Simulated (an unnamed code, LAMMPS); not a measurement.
# Hybrid functionals on liquid (K,Li)2CO3 at 900 K (180 atoms), part 4 of 4

Aim: see how levels and forces of liquid (K,Li)2CO3 at 900 K (180 atoms) change from semilocal to hybrid functionals, and at what cost.

unnamed code; Kohn-Sham DFT, PBE, PAW (set soft_2), plane waves.

The cell: 30 C, 90 O, 23 K and 37 Li. The starting topology of bonds comes from the classical model. Only the Γ point is sampled, in a cell whose shortest periodic width is 14 Å.

So far. Step 9 (Functional B3LYP): Forces differ from the reference by 327 meV/Å r.m.s., 14 % of their size; the pressure by -2.0 GPa and the gap by +2.0 eV. It took 2.1 min and 20 cycles; the reference's time can't be set against it, since the two runs asked for unlike analyses. Step 10 (Changed: crystal.symmetry.detect = false): Forces differ from the reference by 0.001 meV/Å r.m.s., 0 % of their size.

**12. The reference in detail**

With the settings judged, the reference run is read for its physics.

Neighbours are counted within 2.58 Å (O-Li), 1.73 Å (O-C), 3.23 Å (O-K).

Length of the force by element and coordination:

| element | coordination | atoms | mean length of the force (eV/Å) | spread | least | most |
| --- | --- | --- | --- | --- | --- | --- |
| C | all | 30 | 5.10 | 1.85 | 2.34 | 9.77 |
| K | all | 23 | 0.534 | 0.232 | 0.0797 | 1.13 |
| K | 3 | 2 | 0.379 | 0.0669 | 0.312 | 0.446 |
| K | 4 | 2 | 0.680 | 0.281 | 0.399 | 0.961 |
| K | 5 | 6 | 0.608 | 0.236 | 0.480 | 1.13 |
| K | 6 | 12 | 0.536 | 0.184 | 0.117 | 0.798 |
| K | 7 | 1 | 0.0797 | 0 | 0.0797 | 0.0797 |
| Li | all | 37 | 0.713 | 0.283 | 0.168 | 1.34 |
| Li | 2 | 1 | 0.656 | 0 | 0.656 | 0.656 |
| Li | 3 | 3 | 0.866 | 0.291 | 0.464 | 1.15 |
| Li | 4 | 14 | 0.669 | 0.25 | 0.173 | 1.06 |
| Li | 5 | 18 | 0.755 | 0.280 | 0.224 | 1.34 |
| Li | 6 | 1 | 0.168 | 0 | 0.168 | 0.168 |
| O | all | 90 | 4.10 | 2.76 | 0.28 | 14.6 |
| O | 2 | 3 | 2.99 | 0.945 | 1.70 | 3.94 |
| O | 3 | 13 | 3.01 | 1.47 | 0.651 | 5.81 |
| O | 4 | 41 | 4.21 | 2.83 | 0.796 | 14.6 |
| O | 5 | 31 | 4.39 | 3.03 | 0.28 | 13.2 |
| O | 6 | 2 | 6.37 | 1.94 | 4.43 | 8.31 |

Löwdin charges by element and coordination (they lack the spilled electrons, 0.051 e an atom on average):

| element | coordination | atoms | mean charge (e) | spread | least | most |
| --- | --- | --- | --- | --- | --- | --- |
| C | all | 30 | 0.648 | 0.0195 | 0.593 | 0.684 |
| K | all | 23 | 0.847 | 0.0148 | 0.821 | 0.885 |
| K | 3 | 2 | 0.862 | 0.0037 | 0.858 | 0.865 |
| K | 4 | 2 | 0.847 | 0.0018 | 0.845 | 0.849 |
| K | 5 | 6 | 0.857 | 0.0134 | 0.845 | 0.885 |
| K | 6 | 12 | 0.841 | 0.0133 | 0.821 | 0.871 |
| K | 7 | 1 | 0.827 | 0 | 0.827 | 0.827 |
| Li | all | 37 | 0.773 | 0.0153 | 0.751 | 0.812 |
| Li | 2 | 1 | 0.791 | 0 | 0.791 | 0.791 |
| Li | 3 | 3 | 0.793 | 0.0146 | 0.776 | 0.812 |
| Li | 4 | 14 | 0.777 | 0.0141 | 0.758 | 0.800 |
| Li | 5 | 18 | 0.766 | 0.0119 | 0.751 | 0.787 |
| Li | 6 | 1 | 0.780 | 0 | 0.780 | 0.780 |
| O | all | 90 | -0.649 | 0.0422 | -0.744 | -0.545 |
| O | 2 | 3 | -0.611 | 0.045 | -0.674 | -0.576 |
| O | 3 | 13 | -0.651 | 0.0149 | -0.680 | -0.630 |
| O | 4 | 41 | -0.650 | 0.0478 | -0.744 | -0.545 |
| O | 5 | 31 | -0.650 | 0.0414 | -0.727 | -0.554 |
| O | 6 | 2 | -0.646 | 0.0095 | -0.655 | -0.636 |

States in the cell by windows of 1 eV, zero at the Fermi level; the larger projections on atomic orbitals stand beside the total:

| from (eV) | to (eV) | total | O p | C p | O s | K p |
| --- | --- | --- | --- | --- | --- | --- |
| -18 | -17 | 0.5 | 0.0 | 0.1 | 0.3 | 0.0 |
| -17 | -15 | 0.0 | 0.0 | 0.0 | 0.0 | 0.0 |
| -15 | -14 | 22.1 | 0.2 | 0.1 | 0.0 | 21.8 |
| -14 | -13 | 90.7 | 0.9 | 0.2 | 0.1 | 89.1 |
| -13 | -12 | 24.5 | 0.4 | 0.1 | 0.0 | 23.9 |
| -12 | -11 | 0.7 | 0.0 | 0.0 | 0.0 | 0.7 |
| -11 | -10 | 0.0 | 0.0 | 0.0 | 0.0 | 0.0 |
| -10 | -9 | 4.7 | 2.6 | 0.1 | 1.2 | 0.0 |
| -9 | -8 | 53.1 | 29.9 | 2.1 | 13.5 | 0.4 |
| -8 | -7 | 74.7 | 46.2 | 16.6 | 8.5 | 0.4 |
| -7 | -6 | 105.3 | 67.6 | 21.3 | 12.9 | 0.5 |
| -6 | -5 | 2.3 | 1.5 | 0.4 | 0.3 | 0.0 |
| -5 | -4 | 3.9 | 3.7 | 0.0 | 0.0 | 0.0 |
| -4 | -3 | 77.9 | 73.6 | 0.3 | 0.3 | 0.1 |
| -3 | -2 | 138.3 | 133.0 | 0.5 | 0.4 | 0.3 |
| -2 | -1 | 43.6 | 42.5 | 0.1 | 0.1 | 0.1 |
| -1 | 0 | 35.0 | 34.3 | 0.0 | 0.1 | 0.0 |
| 0 | 1 | 1.2 | 1.2 | 0.0 | 0.0 | 0.0 |
| 1 | 2 | 0.0 | 0.0 | 0.0 | 0.0 | 0.0 |
| 2 | 3 | 10.0 | 1.9 | 1.7 | 0.7 | 0.0 |
| 3 | 4 | 30.2 | 7.0 | 7.0 | 1.3 | 0.1 |
| 4 | 5 | 49.1 | 10.6 | 11.5 | 1.3 | 0.1 |

The curve was stored every 0.10 eV, coarse against its broadening of 0.08 eV, so these counts are rough.

With fixed occupations the program's Fermi level is the highest filled level; weight inside the gap is the broadening of levels at its edges.

Between -26 and -18 eV lie 180 more states.

The stored curve holds about 858 of the 978 electrons; the rest, give or take the few that broadening carries across the Fermi level, lie in deeper levels below its range.

The levels nearest the highest filled one (over half full), pooled over k-points and spins:

| level less the highest filled one (eV) | occupation |
| --- | --- |
| -0.689 | 2 |
| -0.660 | 2 |
| -0.658 | 2 |
| -0.618 | 2 |
| -0.585 | 2 |
| 0 | 2 |
| 2.10 | 0 |
| 2.31 | 0 |
| 2.66 | 0 |
| 2.81 | 0 |
| 2.94 | 0 |
| 3.03 | 0 |

Valence density in the bc plane at fractional x = 0.244, with atoms of C and O and K and Li within 0.2 Å of it. It is the smooth field of the valence electrons, not physical close to the nuclei.

Values in e/Å³, 13 rows by 16 columns, each cell a mean:
```
0.1 0.0 0.0 2.3 0.4 0.0 0.1 0.1 0.1 0.2 0.1 0.1 0.0 0.0 0.0 0.1
0.0 0.0 0.3 1.0 0.2 0.4 2.3 0.9 0.3 2.0 0.9 0.3 0.1 0.0 0.0 0.0
0.0 0.0 1.0 3.3 0.4 0.5 2.4 0.9 0.1 0.8 1.7 0.9 0.3 2.0 1.5 0.0
0.2 0.0 0.1 0.2 0.1 0.1 0.1 0.0 0.1 1.4 2.3 0.2 0.1 0.4 0.3 0.6
0.3 0.0 0.0 0.0 0.4 1.7 0.4 0.0 0.0 0.3 0.4 0.1 0.6 4.1 1.8 1.5
0.6 0.4 0.1 0.1 0.2 0.7 0.2 0.0 0.0 0.3 1.3 0.4 0.2 0.9 1.3 3.9
0.3 0.2 2.3 1.8 0.1 0.0 0.0 0.0 0.0 0.4 1.8 0.5 0.0 0.0 0.4 2.1
0.0 0.1 1.8 2.0 0.8 0.6 0.0 0.0 0.1 0.3 0.1 0.0 0.1 0.3 0.2 0.0
0.0 0.3 2.2 1.6 3.2 2.4 0.1 0.1 1.0 1.6 0.2 0.0 0.2 2.8 2.0 0.1
0.0 0.2 1.6 0.4 0.2 0.2 0.0 0.1 1.3 0.9 0.1 0.0 0.1 0.7 0.5 0.0
0.0 0.0 0.0 0.1 0.3 0.1 0.0 0.1 1.7 1.1 0.1 0.0 0.0 0.3 0.3 0.0
0.0 0.0 0.0 0.2 1.0 0.4 0.0 0.0 0.1 0.0 0.0 0.1 0.1 0.3 0.4 0.1
0.1 0.0 0.0 0.4 0.2 0.1 0.0 0.1 0.2 0.0 0.1 0.4 0.2 0.0 0.1 0.2
```
Columns run along b (13.6 Å), rows up along c (13.6 Å). Atoms in or near the plane, at fractional coordinates: C at (0.65, 0.80), C at (0.92, 0.62), O at (0.96, 0.54), O at (0.84, 0.63), C at (0.21, 0.37), O at (0.30, 0.35), O at (0.18, 0.46), K at (0.41, 0.84), Li at (0.22, 0.97), Li at (0.86, 0.79).

Electrostatic potential energy in the bc plane at fractional x = 0.244, with atoms of C and O and K and Li within 0.2 Å of it. With pseudopotentials it is smooth inside the atoms' cores, unlike the true potential.

Ten even steps from '0' (-38 eV) to '9' (9 eV), each cell a mean:
```
99999984126899998888889999988999999999
99999987668999888888999999999999999999
99999999899987533689984479999999999999
99999962269985000279973245789999878999
99999940059986201479998300278996325899
99999987799998767899998412589997336899
99999999999988888999997115999999888989
99999999998766789999998558999986677655
99999999998421478999999999999940010016
89867899998633589999999877899974341006
68755899999888899999997522479999997100
79988867999999999999987300378999999412
99999400499999999999998755689999999999
99999611489999999999999998999999899999
99999851025358999999988999999986557899
99999630021005999998634899999862002789
99996103787569999987425899999862003789
99998658999999999998657999999987667899
99999999999999999996116999999999999999
99999999999999999998558999999999999999
99999999997799999999999999999999989999
99999999997799999999999998888899998888
99999999999999999888888988767889998667
99999987568999999877888988877889998888
```
Columns run along b (13.6 Å; values clipped at the 3rd and 97th percentile), rows up along c (13.6 Å). Atoms in or near the plane, at fractional coordinates: C at (0.65, 0.80), C at (0.92, 0.62), O at (0.96, 0.54), O at (0.84, 0.63), C at (0.21, 0.37), O at (0.30, 0.35), O at (0.18, 0.46), K at (0.41, 0.84), Li at (0.22, 0.97), Li at (0.86, 0.79).

Mean Löwdin charges: C +0.65, K +0.85, Li +0.77, O -0.65 e (they miss 0.93 % of the electrons, so they add up to more than the cell's charge).

**13. Distances and neighbours**

Bonds and neighbours are counted at the geometry of the runs.

Density 1.94 g/cm³, 14.06 Å³ an atom.

Pair distribution functions g(r), in bins of 0.2 Å:

| r (Å) | total | O-O | O-Li | O-C | O-K | Li-Li | Li-C |
| --- | --- | --- | --- | --- | --- | --- | --- |
| 1.10 | 0.23 | 0.00 | 0.00 | 1.35 | 0.00 | 0.00 | 0.00 |
| 1.30 | 3.21 | 0.00 | 0.00 | 19.25 | 0.00 | 0.00 | 0.00 |
| 1.50 | 0.03 | 0.00 | 0.00 | 0.18 | 0.00 | 0.00 | 0.00 |
| 1.70 | 0.00 | 0.00 | 0.00 | 0.00 | 0.00 | 0.00 | 0.00 |
| 1.90 | 0.48 | 0.33 | 1.96 | 0.00 | 0.00 | 0.00 | 0.00 |
| 2.10 | 1.81 | 2.31 | 5.77 | 0.00 | 0.00 | 0.00 | 0.57 |
| 2.30 | 1.05 | 2.04 | 1.90 | 0.00 | 0.09 | 0.54 | 1.65 |
| 2.50 | 0.67 | 0.04 | 1.28 | 0.00 | 0.84 | 0.48 | 3.79 |
| 2.70 | 0.72 | 0.23 | 0.53 | 0.05 | 2.61 | 1.00 | 2.12 |
| 2.90 | 0.88 | 0.47 | 0.40 | 0.04 | 2.67 | 2.10 | 2.21 |
| 3.10 | 0.95 | 1.09 | 0.73 | 0.12 | 1.16 | 1.50 | 1.99 |
| 3.30 | 1.02 | 1.11 | 0.61 | 0.58 | 1.23 | 0.94 | 1.79 |
| 3.50 | 1.11 | 1.08 | 1.16 | 0.72 | 1.11 | 1.56 | 0.97 |
| 3.70 | 1.03 | 1.07 | 1.05 | 1.09 | 0.78 | 1.19 | 0.54 |
| 3.90 | 1.15 | 0.93 | 1.25 | 1.64 | 0.86 | 1.67 | 0.24 |
| 4.10 | 0.98 | 0.83 | 0.80 | 1.73 | 0.79 | 0.70 | 0.49 |
| 4.30 | 0.99 | 0.98 | 0.90 | 1.24 | 1.04 | 0.55 | 0.44 |
| 4.50 | 1.01 | 1.10 | 0.80 | 1.31 | 0.96 | 0.73 | 0.45 |
| 4.70 | 1.02 | 1.00 | 0.88 | 1.20 | 1.19 | 0.93 | 0.37 |
| 4.90 | 0.90 | 1.12 | 0.94 | 0.87 | 0.77 | 0.68 | 0.53 |
| 5.10 | 1.06 | 1.25 | 0.93 | 1.23 | 0.97 | 1.19 | 0.84 |
| 5.30 | 1.04 | 1.30 | 1.03 | 1.01 | 0.99 | 1.00 | 1.12 |
| 5.50 | 1.00 | 1.12 | 0.81 | 1.00 | 0.92 | 1.31 | 1.14 |
| 5.70 | 0.96 | 0.90 | 0.79 | 1.06 | 0.76 | 0.91 | 1.34 |
| 5.90 | 0.96 | 0.87 | 1.02 | 0.98 | 1.04 | 0.55 | 1.41 |
| 6.10 | 0.99 | 0.88 | 1.15 | 0.95 | 0.94 | 0.75 | 1.19 |
| 6.30 | 0.99 | 0.80 | 1.00 | 0.97 | 1.25 | 0.74 | 1.12 |
| 6.50 | 0.97 | 0.92 | 1.15 | 0.76 | 0.96 | 1.01 | 1.12 |

Bonds by pair of elements; cutoffs follow the first minimum of g(r), held within bounds set by covalent radii, and pairs that aren't listed don't count as bonded:

| pair A-B | cutoff (Å) | bonds | mean length (Å) | spread (Å) | shortest (Å) | B about A | A about B |
| --- | --- | --- | --- | --- | --- | --- | --- |
| O-Li | 2.58 | 163 | 2.16 | 0.176 | 1.84 | 1.81 | 4.41 |
| O-C | 1.73 | 90 | 1.27 | 0.05 | 1.15 | 1 | 3 |
| O-K | 3.23 | 123 | 2.84 | 0.196 | 2.37 | 1.37 | 5.35 |

How many atoms have how many bonded neighbours:

| element | mean | 2 | 3 | 4 | 5 | 6 | 7 |
| --- | --- | --- | --- | --- | --- | --- | --- |
| C | 3 | 0 | 30 | 0 | 0 | 0 | 0 |
| K | 5.35 | 0 | 2 | 2 | 6 | 12 | 1 |
| Li | 4.41 | 1 | 3 | 14 | 18 | 1 | 0 |
| O | 4.18 | 3 | 13 | 41 | 31 | 2 | 0 |

For some of the pairs, g(r) has its first main peak near 2.2 Å (O-O), 2.1 Å (O-Li), 1.3 Å (O-C), 2.8 Å (O-K), 2.9 Å (Li-Li) and 2.5 Å (Li-C). By these cutoffs all C atoms have 3, 52 % of K atoms have 6, 49 % of Li atoms have 5 and 46 % of O atoms have 4 bonded neighbours.

The surroundings of O119, which has 2 bonded neighbours where the commonest count for O is 4, nearest first, numbered as they follow in the input and with coordinates relative to it.

| atom | x | y | z | distance (Å) | bonds | Löwdin charge (e) | Fx | Fy | Fz (eV/Å) |
| --- | --- | --- | --- | --- | --- | --- | --- | --- | --- |
| O119 | 0.00 | 0.00 | 0.00 | 0.00 | 2 | -0.58 | 1.80 | 1.97 | 2.90 |
| C117 | -0.82 | -0.30 | -0.87 | 1.23 | 3 | 0.68 | 0.81 | -2.12 | -0.57 |
| O118 | -0.47 | -1.04 | -1.85 | 2.17 | 4 | -0.67 | 0.85 | -0.88 | -2.64 |
| O120 | -2.05 | -0.08 | -0.78 | 2.20 | 5 | -0.73 | -4.04 | 1.23 | 0.23 |
| Li148 | 0.10 | 1.80 | 1.47 | 2.33 | 4 | 0.77 | 0.62 | -0.59 | 0.01 |
| Li160 | 1.36 | -1.45 | -2.25 | 3.00 | 5 | 0.75 | -0.08 | -0.33 | 0.24 |
| K131 | -1.13 | -1.77 | 2.55 | 3.30 | 3 | 0.86 | -0.13 | -0.26 | -0.11 |
| O54 | 3.00 | -1.11 | -0.98 | 3.35 | 5 | -0.59 | -6.04 | -5.06 | 7.03 |
| K121 | -2.93 | 1.29 | 1.07 | 3.38 | 4 | 0.85 | -0.31 | 0.50 | 0.76 |
| K143 | 1.09 | 2.29 | -2.34 | 3.45 | 6 | 0.87 | -0.33 | -0.26 | 0.24 |
| O104 | -0.99 | 3.24 | 0.90 | 3.50 | 5 | -0.68 | -0.33 | 0.43 | 1.92 |
| O34 | 1.99 | 2.27 | 1.82 | 3.53 | 5 | -0.70 | 0.11 | 0.12 | -0.23 |
| Li179 | -2.42 | -0.52 | -2.66 | 3.64 | 5 | 0.76 | 1.25 | -0.38 | -0.31 |

The column of bonds counts only the pairs O-Li within 2.58 Å, O-C within 1.73 Å, O-K within 3.23 Å; other neighbours, such as metal atoms beside each other in a compound, aren't counted, and periodic images can show an atom twice.

**14. Results**

```
free energy per atom                             : -564.4628 eV/atom
pressure                                         : 5.78 GPa
r.m.s. force component                           : 2.401 eV/Å
gap (highest filled to lowest empty level) : 2.097 eV
wall time of the 8 DFT runs                      : 7.5 min
```

What this shows: In order of size, the gap is 1.93 eV (LDA), 2.08 eV (PBEsol), 2.10 eV (PBE), 2.58 eV (r2SCAN), 3.80 eV (HSE06), 4.08 eV (B3LYP) and 4.57 eV (PBE0). Among the changes of functional, dispersion, potentials or spin set against this reference, functional PBE0 moves the forces most, by 427 meV/Å r.m.s. (18 %). The gap changes by +1.70 eV with HSE06.

Between filled and empty levels lie 2.10 eV (at Γ alone); a semilocal functional tends to put such gaps too low. In a disordered cell it changes from sample to sample and from frame to frame. Counting bonds as in the table, all C atoms have 3, 52 % of K atoms have 6, 49 % of Li atoms have 5 and 46 % of O atoms have 4 bonded neighbours.

**Limits.** The force components of 2.4 eV/Å r.m.s. reflect the temperature of the frame as well as the gap between the generating potential and DFT. The pressure of 5.8 GPa is that of one thermal frame, in which the classical model's bond lengths enter as well as the volume, without the kinetic term.

Wall times in the study that this comes from, which may hold more runs than are used here (K23Li37C30O90, 180 atoms):

| program | run | level | k-mesh | cutoff | hardware | runs | wall time |
| --- | --- | --- | --- | --- | --- | --- | --- |
| unnamed code | SCF and DOS | PBE | 1×1×1 | 420 eV | 1 × NVIDIA H100 80GB HBM3 with 6 threads of AMD EPYC 7R13 (Zen 3), shared host | 2 | 5.3 to 6.3 s each |
| unnamed code | SCF and DOS | HSE06 | 1×1×1 | 420 eV | 1 × NVIDIA H100 80GB HBM3 with 6 threads of AMD EPYC 7R13 (Zen 3), shared host | 1 | 2.4 min |
| unnamed code | SCF and DOS | r2SCAN | 1×1×1 | 500 eV | 1 × NVIDIA H100 80GB HBM3 with 6 threads of AMD EPYC 7R13 (Zen 3), shared host | 1 | 9.6 s |
| unnamed code | SCF and DOS | LDA | 1×1×1 | 420 eV | 1 × NVIDIA H100 80GB HBM3 with 6 threads of AMD EPYC 7R13 (Zen 3), shared host | 1 | 6.2 s |
| unnamed code | SCF and DOS | PBE0 | 1×1×1 | 420 eV | 1 × NVIDIA H100 80GB HBM3 with 6 threads of AMD EPYC 7R13 (Zen 3), shared host | 1 | 2.5 min |
| unnamed code | SCF and DOS | PBEsol | 1×1×1 | 420 eV | 1 × NVIDIA H100 80GB HBM3 with 6 threads of AMD EPYC 7R13 (Zen 3), shared host | 1 | 4.5 s |
| unnamed code | SCF and DOS | B3LYP | 1×1×1 | 420 eV | 1 × NVIDIA H100 80GB HBM3 with 6 threads of AMD EPYC 7R13 (Zen 3), shared host | 1 | 2.1 min |

[Logs are printed without paths, hosts, clocks, repeated set-up lines and the standing remarks that a program may print on its own settings, such as how far it seeks lower states.]

[Hosts, paths, dates, database ids (printed as entryN), source tags and the programs' standing remarks are cut or masked in the printed files.]
